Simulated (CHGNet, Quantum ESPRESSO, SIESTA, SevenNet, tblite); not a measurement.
# How strongly do the parts of h-SiC/h-ZnO heterobilayer (80 atoms) bind? Programs compared

How much energy holds the two parts of h-SiC/h-ZnO heterobilayer (80 atoms) together at one geometry, and how far do cheaper bases, tight binding and learned potentials lie from plane waves?

The results are calculated values.

## 1. The structure

The cell holds 80 atoms (21 Si, 21 C, 19 Zn and 19 O), with edges of 14.27, 14.27 and 15.41 Å. Recipe: 21 cells of h-SiC (a = 3.1 Å, strained +0.47 %) and 19 cells of h-ZnO (a = 3.29 Å, -0.47 %) on one hexagonal cell, twist 34.31 deg; facing planes 3.41 Å apart; 12 Å of vacuum; displaced by a Gaussian of 0.01 Å. Regions: layer 1, 42 atoms; layer 2, 38 atoms.

## 2. The reference input

Quantum ESPRESSO 7.5: Kohn-Sham DFT, PBE+D3(BJ), SSSP efficiency 1.3.0 pseudopotentials, plane waves. Its input, pw.in, for the unchanged cell:

```
&control
  calculation = 'scf'
  pseudo_dir = './pseudo'
  outdir = './tmp'
  disk_io = 'none'
  tprnfor = .true.
/
&system
  ibrav = 0
  nat = 80
  ntyp = 4
  ecutwfc = 60
  ecutrho = 480
  nosym = .true.
  occupations = 'smearing'
  smearing = 'fd'
  degauss = 0.003675
  vdw_corr = 'dft-d3'
  dftd3_version = 4
  dftd3_threebody = .false.
/
&electrons
  conv_thr = 4.0e-07
  electron_maxstep = 100
  mixing_beta = 0.2
  mixing_mode = 'local-TF'
  diagonalization = 'david'
/
ATOMIC_SPECIES
Si 28.085 Si.upf
C 12.011 C.upf
Zn 65.380 Zn.upf
O 15.999 O.upf
CELL_PARAMETERS angstrom
14.27340 0.00000 0.00000
-7.13670 12.36113 0.00000
0.00000 0.00000 15.41000
ATOMIC_POSITIONS crystal
Si 0.09407 0.14175 0.38922
C 0.14344 0.04761 0.38935
Si 0.14341 0.38153 0.38913
C 0.19102 0.28672 0.38950
[... 74 atom lines left out ...]
Zn 0.24621 0.36975 0.60890
O 0.22753 0.22902 0.61079
K_POINTS gamma
```

```console
$ OMP_NUM_THREADS=1 mpirun -np 4 pw.x -in pw.in > output.txt
```

It took 11 min on 4 MPI ranks of Intel Xeon 6975P-C (Granite Rapids), shared host; peak memory 8.7 GiB; 46 min of CPU time.

It converged with an r.m.s. force component of 0.27 eV/Å.

## 3. Programs and settings

Every level solves the same cells as single points. CPU time is summed over a level's finished runs, on a host shared with the other runs, so it is rough; the force column is the median over cells of the r.m.s. difference of force components from the reference.

| level | basis or training data | k-points | runs finished | CPU time | peak memory (GiB) | force difference (meV/Å) |
| --- | --- | --- | --- | --- | --- | --- |
| QE, PBE+D3(BJ) | plane waves, SSSP efficiency, 60/480 Ry | Γ | 3 of 3 | 82 min | 8.7 | reference |
| tblite GFN1-xTB | tight binding with its own dispersion term | Γ | 3 of 3 | - | - | 112 |
| CHGNet r2SCAN | trained on r2SCAN plane-wave data | - | 3 of 3 | - | - | 160 |
| SevenNet 0 | trained on PBE(+U) plane-wave data | - | 3 of 3 | - | - | 63 |

The reference's own r.m.s. force component runs from 196 to 317 meV/Å over these cells.

## 4. Interaction energy

Whole cell less its two parts, each frozen at its place in the whole and solved in the same cell at the same level, so that each level's energy zero cancels. The face is 176.4 Å²; the nearest atoms of the two parts stand 3.42 Å apart.

```tsv
level	interaction (eV)	per area (meV/Å²)	with counterpoise (meV/Å²)	pairwise dispersion term (meV/Å²)	the rest (meV/Å²)	net force on the upper part, outwards (eV/Å)
QE, PBE+D3(BJ)	-3.637	-20.6	-	-20.6	0.0	-0.95
tblite GFN1-xTB	0.964	5.5	-	-	-	-0.67
CHGNet r2SCAN	-4.841	-27.4	-	-	-	-4.28
SevenNet 0	-1.195	-6.8	-	-	-	-1.73
```

The rest is the uncorrected interaction less the dispersion term. Worked for the reference: -138626.7213 eV for the whole, less -8524.9578 and -130098.1264 eV for the parts, leaves -3.6371 eV; over 176.4 Å² that is -20.6 meV/Å², or -0.33 J/m².

## 5. Findings

With plane waves (PBE+D3(BJ)) the parts bind by 20.6 meV/Å² at this geometry: the dispersion term gives -20.6 and the rest 0.0 meV/Å². The reference's net force on the upper part is 0.95 eV/Å towards the lower one, so its minimum lies at another spacing. The learned potentials give -27.4 (CHGNet r2SCAN) and -6.8 (SevenNet 0) meV/Å². They carry no dispersion term, so the fair yardstick is the reference without it, 0.0 meV/Å² (a potential trained on r2SCAN data answers to another functional). CHGNet r2SCAN lies over 10 meV/Å² from it.

tblite GFN1-xTB gives 5.5 meV/Å², the wrong sign.

**Limits.** The parts are frozen, so their deformation isn't counted. The parts also feel their periodic images across the vacuum, and no dipole correction is made. No level relaxed the geometry, so these aren't equilibrium binding energies. The reference samples only Γ, in a cell whose shortest periodic width is 12 Å. The reference isn't exact: its cutoffs and mesh weren't converged further here. The learned potentials mimic data converged in k, so the sampling error of the reference's coarse mesh counts against them here, while programs on the same mesh share it. Where levels are smeared, the DFT runs use Fermi–Dirac occupations at 580 K (0.05 eV), and energies are free energies.

[Logs are printed without paths, hosts, clocks, repeated set-up lines and the standing remarks that a program may print on its own settings, such as how far it seeks lower states.]

[Hosts, paths, dates, database ids (printed as entryN), source tags and the programs' standing remarks are cut or masked in the printed files.]
